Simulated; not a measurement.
# H on Pt(111): change of the work function, part 3 of 5

How does H on the hcp site change the work function of Pt(111) as the layer fills?

Plane-wave DFT, PBE, built-in PAW (the session's first sound run).

So far, work function, upper face (eV): step 2 (the clean slab) 5.70; step 3 (37 atoms, coverage 0.111 ML, cell 3x3) 5.66.

## (4) The covered slab, k-mesh 6×6×1, coverage 0.25 ML

System of this step: HPt16 (H/Pt(111)). The cell holds 17 atoms: 16 Pt and 1 H. Its edges and angles: a = 5.544 Å, b = 5.544 Å, c = 25.405 Å, α = 90.0°, β = 90.0°, γ = 60.0°. Vacuum lies along c.

Another coverage, to see how the dipoles act on each other as their distance changes.

input.yaml

```yaml
crystal:
  lattice:
    - [5.5437171645, 1.0e-10, 0.0]
    - [2.7718585822, 4.8009998959, 0.0]
    - [0.0, 0.0, 25.4054934536]
  atoms:
    - { symbol: Pt, position: [0.0, 0.0, 0.3542540914] }
    - { symbol: Pt, position: [0.1666666667, 0.1666666667, 0.4433377008] }
    - { symbol: Pt, position: [0.3333333333, 0.3333333333, 0.5341353662] }
    - { symbol: Pt, position: [0.0, 0.0, 0.6260651257] }
    - { symbol: Pt, position: [0.0, 0.5, 0.3542540914] }
    - { symbol: Pt, position: [0.1666666667, 0.6666666667, 0.4433377008] }
    - { symbol: Pt, position: [0.3333333333, 0.8333333333, 0.5341353662] }
    - { symbol: Pt, position: [0.0, 0.5, 0.6260651257] }
    - { symbol: Pt, position: [0.5, 0.0, 0.3542540914] }
    - { symbol: Pt, position: [0.6666666667, 0.1666666667, 0.4433377008] }
    - { symbol: Pt, position: [0.8333333333, 0.3333333333, 0.5341353662] }
    - { symbol: Pt, position: [0.5, 0.0, 0.6260651257] }
    - { symbol: Pt, position: [0.5, 0.5, 0.3542540914] }
    - { symbol: Pt, position: [0.6666666667, 0.6666666667, 0.4433377008] }
    - { symbol: Pt, position: [0.8333333333, 0.8333333333, 0.5341353662] }
    - { symbol: Pt, position: [0.5, 0.5, 0.6260651257] }
    - { symbol: H, position: [0.3333333333, 0.3333333333, 0.6457459086] }
kpoints:
  mp_grid: { grid: [6, 6, 1] }
hamiltonian:
  xc: pbe
scf:
  occupations: { method: fermi_dirac, width: 0.1 }
  convergence: { dr2_threshold: 1.0e-08 }
efield:
  axis: 3
  dipole_correction: true
  ramp_position: 0.97
  ramp_width: 0.06
relax:
  f_tol: 0.02
  max_steps: 60
  constraints: [{ sites: [0, 1, 4, 5, 8, 9, 12, 13] }]
output:
  bader: true
  dos: { projected: true, e_range: [-8, 4] }
  write_potential: true
  write_density: true
  volumetric_format: npy
  elf: true
```

The run is started by

```sh
$ dft run input.yaml --threads 4 --pin off --max-ram 12288MiB --backend cpu --events-out ev --progress --plain --runs-dir out
```

Numbers of over 12 decimals in the logs are rounded to 6 here.

The program printed:

```text
[...]
Crystal: 17 atoms, lattice volume = 676.177 Å³
Basis set: ecut = 420 eV, 13237 PW (Γ), exchange–correlation on 80×80×360 points (8 copies of the dense FFT grid, shifted against one another)
Bands: 174, of which v1, the nominal top of the filled ones, is band 145 counted from 1 (144 counted from 0)
Symmetry: 6 space group operations
[...]
k-points: 7 of 36 (time reversal used)
[...]
SCF iter   1: F=—  HF=-200379.867507 eV  |F-HF|=—  |Δ(HF+E_count)|=         —  Δρ=7.49e-3  dr2=6.05e0  ethr=1.77e-3  p=-0.027 e·Å  D=-7.29e-3 V/Å  ΔV_dip=0.19 eV  dr2_dipole=2.48e0  V_vac-E_F(+/−)=5.36/5.18 eV  ⟨swp⟩=7.1  Hψ=5208  notcnv=0  defer=38
[...]
SCF iter  12: F=-200379.803309 eV  HF=-200379.803309 eV  |F-HF|=4.92e-9  |Δ(HF+E_count)|=   2.71e-8  Δρ=4.58e-7  dr2=4.51e-9  ethr=3.46e-12  p=0.008 e·Å  D=2.27e-3 V/Å  ΔV_dip=-0.06 eV  dr2_dipole=2.56e-10  V_vac-E_F(+/−)=5.60/5.65 eV  ⟨swp⟩=15.3  Hψ=9173  notcnv=0
SCF 1 converged in 12 iterations: F = -200379.803309 eV  dr2 = 4.51e-9
[...]
relax step   1: F+E_penalty+E_count = -200379.80330906 eV  Δ(F+E_penalty+E_count) = +0.000e0 eV  max|allowed force component| = 1.925e0 eV/Å  Δτ_max = 0.0000 Å  (12 SCF iters, accepted)
[...]
SCF iter  11: F=-200380.154166 eV  HF=-200380.154166 eV  |F-HF|=8.41e-9  |Δ(HF+E_count)|=   3.60e-8  Δρ=6.36e-7  dr2=8.11e-9  ethr=3.46e-12  p=0.007 e·Å  D=1.90e-3 V/Å  ΔV_dip=-0.05 eV  dr2_dipole=5.02e-10  V_vac-E_F(+/−)=5.60/5.65 eV  ⟨swp⟩=15.0  Hψ=8573  notcnv=0
SCF 2 converged in 11 iterations: F = -200380.154166 eV  dr2 = 8.11e-9
relax step   2: F+E_penalty+E_count = -200380.15416556 eV  Δ(F+E_penalty+E_count) = -3.509e-1 eV  max|allowed force component| = 6.448e-1 eV/Å  Δτ_max = 0.1946 Å  (11 SCF iters, accepted)
SCF iter   1: F=—  HF=-200380.274727 eV  |F-HF|=—  |Δ(HF+E_count)|=         —  Δρ=2.95e-3  dr2=4.33e-2  ethr=2.26e-4  p=0.007 e·Å  D=1.90e-3 V/Å  ΔV_dip=-0.05 eV  dr2_dipole=5.61e-3  V_vac-E_F(+/−)=5.60/5.65 eV  ⟨swp⟩=4.6  Hψ=3090  notcnv=0  defer=75
[...]
SCF iter  10: F=-200380.271981 eV  HF=-200380.271981 eV  |F-HF|=1.85e-8  |Δ(HF+E_count)|=   8.06e-8  Δρ=6.90e-7  dr2=6.17e-9  ethr=3.46e-12  p=0.009 e·Å  D=2.45e-3 V/Å  ΔV_dip=-0.06 eV  dr2_dipole=1.10e-10  V_vac-E_F(+/−)=5.59/5.65 eV  ⟨swp⟩=13.9  Hψ=9546  notcnv=0
SCF 3 converged in 10 iterations: F = -200380.271981 eV  dr2 = 6.17e-9
relax step   3: F+E_penalty+E_count = -200380.27198095 eV  Δ(F+E_penalty+E_count) = -1.178e-1 eV  max|allowed force component| = 2.897e-1 eV/Å  Δτ_max = 0.1949 Å  (10 SCF iters, accepted)
[...]
relax step   4: F+E_penalty+E_count = -200380.28503209 eV  Δ(F+E_penalty+E_count) = -1.305e-2 eV  max|allowed force component| = 4.117e-2 eV/Å  Δτ_max = 0.0769 Å  (10 SCF iters, accepted)
SCF iter   1: F=—  HF=-200380.284945 eV  |F-HF|=—  |Δ(HF+E_count)|=         —  Δρ=2.77e-4  dr2=4.71e-4  ethr=3.51e-7  p=0.010 e·Å  D=2.58e-3 V/Å  ΔV_dip=-0.07 eV  dr2_dipole=1.74e-5  V_vac-E_F(+/−)=5.59/5.66 eV  ⟨swp⟩=3.0  Hψ=2685  notcnv=0  defer=19
[...]
SCF iter   8: F=-200380.285227 eV  HF=-200380.285227 eV  |F-HF|=1.09e-8  |Δ(HF+E_count)|=   3.22e-8  Δρ=6.83e-7  dr2=7.90e-9  ethr=3.46e-12  p=0.010 e·Å  D=2.58e-3 V/Å  ΔV_dip=-0.07 eV  dr2_dipole=3.39e-10  V_vac-E_F(+/−)=5.59/5.66 eV  ⟨swp⟩=11.9  Hψ=8432  notcnv=0
SCF 5 converged in 8 iterations: F = -200380.285227 eV  dr2 = 7.90e-9
relax step   5: F+E_penalty+E_count = -200380.28522718 eV  Δ(F+E_penalty+E_count) = -1.951e-4 eV  max|allowed force component| = 9.215e-3 eV/Å  Δτ_max = 0.0062 Å  (8 SCF iters, accepted)
[...]
SCF converged after 8 iterations
Free energy (F): -200380.285227 eV
[...]
Internal energy: -200379.442142 eV  (E = F + TS)
E sigma→0 (E₀):  -200379.863685 eV
Entropy (-TS):   -0.843085 eV (-49.593 meV/atom)
Fermi energy:    4.724480 eV
Dipole field:    D = 0.002597 V/Å  (p = 0.009704 e·Å, saw-weighted, corrected)
Work function:   Φ+ = 5.5901 eV   Φ− = 5.6561 eV
[...]
--- Forces (eV/Å), atoms counted from 1 ---
  atom   1  Pt     0.00000000    -0.00000000    -0.46974249
  atom   2  Pt     0.02275866     0.01313972     0.44770595
  atom   3  Pt    -0.00000000     0.00000000     0.00297811
  atom   4  Pt     0.00000000    -0.00000000    -0.00921456
  atom   5  Pt    -0.01965821     0.01134967    -0.48151427
  atom   6  Pt     0.00000000    -0.02627944     0.44770595
  atom   7  Pt     0.00045325    -0.00026168    -0.00133531
  atom   8  Pt    -0.00447206     0.00258195     0.00106857
  atom   9  Pt     0.00000000    -0.02269935    -0.48151427
  atom  10  Pt    -0.02275866     0.01313972     0.44770595
  atom  11  Pt    -0.00000000     0.00052337    -0.00133531
  atom  12  Pt     0.00000000    -0.00516389     0.00106857
  atom  13  Pt     0.01965821     0.01134967    -0.48151427
  atom  14  Pt    -0.00000000     0.00000000     0.57296393
  atom  15  Pt    -0.00045325    -0.00026168    -0.00133531
  atom  16  Pt     0.00447206     0.00258195     0.00106857
  atom  17  H     -0.00000000     0.00000000     0.00523081
  max |Σ_I F_I| component: 9.39e-6 eV/Å
--- Band table (eV; the first three rows and the last of 7) ---
  k-point 0: bands = [... 141 lower, 5.0543, 5.0659, 5.2318, 5.2318, 5.2330, 5.3195, 5.3201, 5.3201, ... 25 higher]
  k-point 1: bands = [... 141 lower, 4.8113, 4.8114, 4.8269, 4.9425, 4.9945, 5.0295, 5.0495, 5.0546, ... 25 higher]
  k-point 2: bands = [... 141 lower, 4.3463, 4.3587, 4.6903, 4.6993, 4.7056, 4.7679, 5.0108, 5.0305, ... 25 higher]
  k-point 6: bands = [... 141 lower, 4.2964, 4.3015, 4.3486, 4.3714, 4.3914, 4.4460, 4.4524, 4.4537, ... 25 higher]
--- Relaxed structure (5 steps of the walk, 5 accepted, 0 SCFs on fresh bases) ---
  F+E_penalty+E_count = -200380.28522718 eV   max|allowed force component| = 9.215e-3 eV/Å
  atoms:
[...]
- { symbol: Pt, position: [0.166667, 0.166667, 0.443338] }
    - { symbol: Pt, position: [0.333333, 0.333333, 0.534557] }
    - { symbol: Pt, position: [1.3291348458861192e-17, 1.2999845531408205e-17, 0.625206] }
    - { symbol: Pt, position: [2.7755575615628914e-17, 0.5, 0.3542540914] }
    - { symbol: Pt, position: [0.166667, 0.666667, 0.443338] }
    - { symbol: Pt, position: [0.334048, 0.832976, 0.534391] }
    - { symbol: Pt, position: [-0.00513276, 0.502566, 0.628414] }
    - { symbol: Pt, position: [0.500000, 1.3061447348721322e-17, 0.3542540914] }
    - { symbol: Pt, position: [0.666667, 0.166667, 0.443338] }
    - { symbol: Pt, position: [0.832976, 0.334048, 0.534391] }
    - { symbol: Pt, position: [0.502566, -0.00513276, 0.628414] }
    - { symbol: Pt, position: [0.500000, 0.5, 0.3542540914] }
    - { symbol: Pt, position: [0.666667, 0.666667, 0.443338] }
    - { symbol: Pt, position: [0.832976, 0.832976, 0.534391] }
    - { symbol: Pt, position: [0.502566, 0.502566, 0.628414] }
    - { symbol: H, position: [0.333333, 0.333333, 0.663863] }
--- Bader charges: 17 sites ---
  site symbol  charge [e]  shift [e]
     0     Pt     -0.0399     0.0000
     1     Pt      0.0495     0.0000
     2     Pt      0.0293     0.0000
     3     Pt     -0.0388     0.0000
     4     Pt     -0.0418     0.0000
     5     Pt      0.0495     0.0000
     6     Pt      0.0270     0.0000
     7     Pt     -0.0239     0.0002
     8     Pt     -0.0417     0.0000
     9     Pt      0.0495     0.0000
    10     Pt      0.0270     0.0000
    11     Pt     -0.0239     0.0002
    12     Pt     -0.0418     0.0000
    13     Pt      0.0457     0.0000
    14     Pt      0.0270     0.0000
    15     Pt     -0.0239     0.0002
    16      H     -0.0289     0.0005
  estimated error of the sums over rays = 3.1e-4 e
```

Run time: 2.9 min. Hardware: 4 threads of Arm Neoverse V1, shared host; peak memory 2.8 GiB; 12 min of CPU time.

The steps of the relaxation:

```
step  energy less that of the first step (eV)  largest force component (eV/Å)
   1                                   0.0000                          1.9247
   2                                  -0.3509                          0.6448
   3                                  -0.4687                          0.2897
   4                                  -0.4817                          0.0412
   5                                  -0.4819                          0.0092
```

Forces are held to the 6 operations that the run works with; a distortion that breaks them can't arise in this run.

The atoms that moved most (Å):

| atom | dx | dy | dz | length |
| --- | --- | --- | --- | --- |
| H17 | 0.000 | 0.000 | 0.460 | 0.460 |
| Pt12 | 0.000 | -0.025 | 0.060 | 0.065 |
| Pt8 | -0.021 | 0.012 | 0.060 | 0.065 |
| Pt16 | 0.021 | 0.012 | 0.060 | 0.065 |
| Pt4 | 0.000 | 0.000 | -0.022 | 0.022 |
| Pt3 | 0.000 | 0.000 | 0.011 | 0.011 |
| Pt7 | 0.003 | -0.002 | 0.006 | 0.007 |
| Pt11 | 0.000 | 0.003 | 0.006 | 0.007 |

Final coordinates:

```xyz
17
Lattice="5.5437 0.0000 0.0000 2.7719 4.8010 0.0000 0.0000 0.0000 25.4055" Properties=species:S:1:pos:R:3
Pt    0.0000    0.0000    9.0000
Pt    1.3859    0.8002   11.2632
Pt    2.7719    1.6003   13.5807
Pt    0.0000    0.0000   15.8837
Pt    1.3859    2.4005    9.0000
Pt    2.7719    3.2007   11.2632
Pt    4.1608    3.9991   13.5765
Pt    1.3646    2.4128   15.9652
Pt    2.7719    0.0000    9.0000
Pt    4.1578    0.8002   11.2632
Pt    5.5437    1.6038   13.5765
Pt    2.7719   -0.0246   15.9652
Pt    4.1578    2.4005    9.0000
Pt    5.5437    3.2007   11.2632
Pt    6.9267    3.9991   13.5765
Pt    4.1791    2.4128   15.9652
H     2.7719    1.6003   16.8658
```

Numbers from this step:

```yaml
energy_at_zero_smearing: -200379.8637 eV
work_function_upper_face: 5.590 eV
work_function_lower_face: 5.656 eV
dipole_along_the_normal: 0.009704 e·Å
step_between_the_vacuum_levels: -0.06598 eV
```

The density of states has structure finer than the step of the table below, so its rows give means over 0.25 eV, whole bins alone (the curve runs from -8 to 1.98 eV). Peaks (eV: height): -3.220: 43.4, -3.010: 56.8, -2.950: 45.2, -2.860: 55.1, -2.200: 43.4, -0.750: 39.6, -0.390: 49.9.

Density of states against energy, zero at the Fermi level; means over each step:

```csv
energy (eV),density of states (states/eV a cell)
-7.75,2.97
-7.50,2.95
-7.25,2.93
-7.00,5.83
-6.75,7.91
-6.50,10.4
-6.25,15.0
-6.00,16.4
-5.75,24.2
-5.50,20.8
-5.25,16.4
-5.00,14.8
-4.75,20.1
-4.50,22.1
-4.25,19.4
-4.00,22.6
-3.75,24.7
-3.50,28.3
-3.25,32.3
-3.00,37.5
-2.75,26.5
-2.50,16.1
-2.25,23.5
-2.00,24.1
-1.75,19.3
-1.50,21.5
-1.25,28.1
-1.00,27.2
-0.75,22.7
-0.50,27.1
-0.25,30.5
0.00,26.8
0.25,18.6
0.50,8.13
0.75,6.78
1.00,3.81
1.25,3.61
1.50,5.23
1.75,7.62
```

Projected DOS per atom over height of the atomic layer and energy from the Fermi level. Layers: Pt4 Pt4 Pt4 Pt4 H from below.

Values in states/eV, 22 rows by 5 columns, each cell a mean:
```
0.36 0.31 0.34 0.34 0.12
0.20 0.16 0.18 0.21 0.13
0.36 0.31 0.29 0.34 0.09
0.79 0.70 0.73 0.72 0.09
1.68 2.08 1.95 1.30 0.05
1.77 1.39 1.41 1.75 0.04
1.82 1.32 1.32 1.91 0.04
1.76 1.13 1.30 1.79 0.03
1.70 1.02 1.34 1.84 0.07
1.45 1.03 1.04 1.50 0.08
1.99 1.29 1.36 1.80 0.11
2.52 1.96 1.91 2.28 0.06
1.58 1.74 1.63 1.66 0.06
0.96 1.46 1.58 1.19 0.07
1.18 1.15 1.49 1.23 0.15
0.81 1.00 1.06 0.96 0.08
1.12 1.66 1.50 1.00 0.05
0.89 1.64 1.33 0.72 0.05
0.53 1.22 1.02 0.37 0.06
0.32 0.59 0.47 0.16 0.12
0.12 0.17 0.23 0.16 0.29
0.08 0.19 0.15 0.29 0.55
```
Columns: height of the atomic layer (Å) from 9 to 16.9 (not evenly spaced); rows upwards: energy from the Fermi level (eV) from -7.96 to 1.95.

ELF in the ca plane at fractional y = 0.333, with atoms of Pt and H within 0.2 Å of it. It is the smooth field of the valence electrons, not physical close to the nuclei.

Ten even steps from '0' (0.00) to '9' (0.96), each cell a mean:
```
23222222222235553222222221000000000000000000
22221112222246665222222211000000000000000000
22221112222246665222222210000000000000000000
22221122222246664222222211000000000000000000
33322223332223443222333221000000000000000000
34432224442222222223443321000000000000000000
34432224442222222223443221000000000000000000
33322223322223443222333332100000000000000000
22221122222246664222225786200000000000000000
22221112222246665222237998410000000000000000
22221112222246665222236997310000000000000000
22222222222235553222223554100000000000000000
33332223432223332223333322100000000000000000
34432234442222222223443221000000000000000000
33332223432223332223333321000000000000000000
```
Columns run along c (16.0 Å, from fractional 0.33 to 0.96 of the cell), rows up along a (5.5 Å). Atoms in or near the plane, at fractional coordinates: Pt at (0.53, 0.33), Pt at (0.53, 0.83), H at (0.66, 0.33).

Valence density in the ca plane at fractional y = 0.333, with atoms of Pt and H within 0.2 Å of it. It is the smooth field of the valence electrons, not physical close to the nuclei.

Values in units of 1e0 e/Å³, 8 rows by 16 columns, each cell a mean:
```
0.4 0.3 0.3 0.4 1.8 5.5 0.6 0.4 0.2 0.0 0.0 0.0 0.0 0.0 0.0 0.0
0.3 0.2 0.2 0.3 2.7 7.9 0.7 0.3 0.2 0.0 0.0 0.0 0.0 0.0 0.0 0.0
0.9 0.5 0.7 0.8 0.6 1.4 0.3 0.9 0.4 0.0 0.0 0.0 0.0 0.0 0.0 0.0
1.3 0.7 1.0 1.0 0.3 0.5 0.3 1.3 0.5 0.0 0.0 0.0 0.0 0.0 0.0 0.0
0.4 0.3 0.3 0.4 1.8 5.5 0.6 0.4 0.5 0.1 0.0 0.0 0.0 0.0 0.0 0.0
0.3 0.2 0.2 0.3 2.6 7.9 0.7 0.3 0.7 0.1 0.0 0.0 0.0 0.0 0.0 0.0
0.9 0.5 0.7 0.8 0.6 1.4 0.3 0.9 0.4 0.0 0.0 0.0 0.0 0.0 0.0 0.0
1.3 0.7 1.0 1.0 0.3 0.5 0.3 1.3 0.5 0.0 0.0 0.0 0.0 0.0 0.0 0.0
```
Columns run along c (16.0 Å, from fractional 0.33 to 0.96 of the cell), rows up along a (5.5 Å). Atoms in or near the plane, at fractional coordinates: Pt at (0.53, 0.33), Pt at (0.53, 0.83), H at (0.66, 0.33).

Electrostatic potential energy in the ca plane at fractional y = 0.333, with atoms of Pt and H within 0.2 Å of it. With pseudopotentials it is smooth inside the atoms' cores, unlike the true potential.

Ten even steps from '0' (-46 eV) to '9' (10 eV), each cell a mean:
```
87789988788862015898778999999999999999999999
99999999899830002799999999999999999999999999
99999999999820001799999999999999999999999999
98889998889850003899889999999999999999999999
86678986678885347898667999999999999999999999
74468874358998889987446899999999999999999999
64468874358998889987446899999999999999999999
86678987678885347898767899999999999999999999
98889998889850003899888789999999999999999999
99999999999820001799986159999999999999999999
99999998899830002799887479999999999999999999
87789987788862125898878899999999999999999999
75578875468987678997557899999999999999999999
63368874358998889987436899999999999999999999
75578875568987678987557899999999999999999999
```
Columns run along c (16.0 Å, from fractional 0.33 to 0.96 of the cell; values clipped at the 3rd and 97th percentile), rows up along a (5.5 Å). Atoms in or near the plane, at fractional coordinates: Pt at (0.53, 0.33), Pt at (0.53, 0.83), H at (0.66, 0.33).

The relaxation took 5 steps and lowered the energy by 0.48 eV; the largest force on the free atoms ends at 0.0092 eV/Å.

By hand: a sheet of dipoles makes a step −p/(ε₀A) in the electron's potential. With e/ε₀ = 180.95 V·Å, p = 0.009704 e·Å and A = 26.62 Å², that is −180.95 × (0.009704) / 26.62 = -0.066 eV, and the two vacuum levels of the run differ by -0.066 eV.

The covered face has 5.59 eV, -0.11 eV against the clean one; the bare back face has moved by -0.02 eV, a measure of how thin the slab is.

## (5) The covered slab, k-mesh 6×6×1, coverage 0.5 ML

System of this step: HPt8 (H/Pt(111)). The cell holds 18 atoms: 16 Pt and 2 H. Its edges and angles: a = 5.544 Å, b = 5.544 Å, c = 25.405 Å, α = 90.0°, β = 90.0°, γ = 60.0°. Vacuum lies along c.

Another coverage, to see how the dipoles act on each other as their distance changes.

Changes to input.yaml since step 4:

```diff
@@ -23,2 +23,3 @@
     - { symbol: H, position: [0.3333333333, 0.3333333333, 0.6457459086] }
+    - { symbol: H, position: [0.8333333333, 0.3333333333, 0.6457459086] }
 kpoints:
@@ -45,2 +46 @@
   volumetric_format: npy
-  elf: true
```

The program printed:

```text
[...]
Crystal: 18 atoms, lattice volume = 676.177 Å³
Basis set: ecut = 420 eV, 13237 PW (Γ), exchange–correlation on 80×80×360 points (8 copies of the dense FFT grid, shifted against one another)
Bands: 174, of which v1, the nominal top of the filled ones, is band 145 counted from 1 (144 counted from 0)
Symmetry: 4 space group operations
[...]
2     Pt      0.0185     0.0000
     3     Pt     -0.0233     0.0002
     4     Pt     -0.0409     0.0000
     5     Pt      0.0478     0.0000
     6     Pt      0.0119     0.0000
     7     Pt     -0.0023     0.0003
[...]
14     Pt      0.0119     0.0000
    15     Pt     -0.0023     0.0003
    16      H     -0.0231     0.0005
    17      H     -0.0231     0.0005
  estimated error of the sums over rays = 3.2e-4 e
[key lines of the parts left out:]
SCF converged after 9 iterations
Free energy (F): -200396.463023 eV
Fermi energy:    4.804926 eV
Dipole field:    D = 0.007956 V/Å  (p = 0.029731 e·Å, saw-weighted, corrected)
Work function:   Φ+ = 5.4590 eV   Φ− = 5.6611 eV
```

Run time: 5.6 min. Hardware: 4 threads; peak memory 3.2 GiB; 22 min of CPU time.

Relaxation path:

| step | energy less that of the first step (eV) | largest force component (eV/Å) |
| --- | --- | --- |
| 1 | 0.0000 | 1.9806 |
| 2 | -0.6725 | 0.7790 |
| 3 | -0.9285 | 0.3652 |
| 4 | -0.9681 | 0.0521 |
| 5 | -0.9689 | 0.0140 |

Forces are held to the 4 operations that the run works with; a distortion that breaks them can't arise in this run.

The atoms that moved most (Å):

| atom | dx | dy | dz | length |
| --- | --- | --- | --- | --- |
| H17 | 0.000 | -0.015 | 0.500 | 0.500 |
| H18 | 0.000 | -0.015 | 0.500 | 0.500 |
| Pt8 | 0.000 | 0.049 | 0.113 | 0.123 |
| Pt16 | 0.000 | 0.049 | 0.113 | 0.123 |
| Pt12 | 0.000 | 0.002 | 0.032 | 0.032 |
| Pt4 | 0.000 | 0.002 | 0.032 | 0.032 |
| Pt3 | 0.000 | 0.007 | 0.014 | 0.016 |
| Pt11 | 0.000 | 0.007 | 0.014 | 0.016 |

Final coordinates:

```
Pt H
1.0
     5.54372    0.00000    0.00000
     2.77186    4.80100    0.00000
     0.00000    0.00000   25.40549
Pt H
16 2
Direct
  0.00000 0.00000 0.35425
  0.16667 0.16667 0.44334
  0.33263 0.33473 0.53470
  0.99981 0.00038 0.62733
  0.00000 0.50000 0.35425
  0.16667 0.66667 0.44334
  0.33335 0.83330 0.53470
  0.99489 0.51023 0.63052
  0.50000 0.00000 0.35425
  0.66667 0.16667 0.44334
  0.83263 0.33473 0.53470
  0.49981 0.00038 0.62733
  0.50000 0.50000 0.35425
  0.66667 0.66667 0.44334
  0.83335 0.83330 0.53470
  0.49489 0.51023 0.63052
  0.33490 0.33020 0.66541
  0.83490 0.33020 0.66541
```

The relaxation took 5 steps and lowered the energy by 0.97 eV; the largest force on the free atoms ends at 0.014 eV/Å.

The covered face has 5.46 eV, -0.24 eV against the clean one; the bare back face has moved by -0.01 eV, a measure of how thin the slab is.

(Part 3 of 5 ends here.)

[Logs are printed without paths, hosts, clocks, repeated set-up lines and the standing remarks that a program may print on its own settings, such as how far it seeks lower states.]

[Hosts, paths, dates, database ids (printed as entryN), source tags and the programs' standing remarks are cut or masked in the printed files.]

[Maps of the electrostatic potential energy from the program leave out the sawtooth potential of an applied field or a dipole correction, so their vacuum need not be flat; planar profiles and work functions include it.]

[The density of states shown here was stored with 400 of the rows of the run's finer table, so its peaks can read low, often by over a quarter, or be missed, and its means over a window can be off by a tenth or more.]
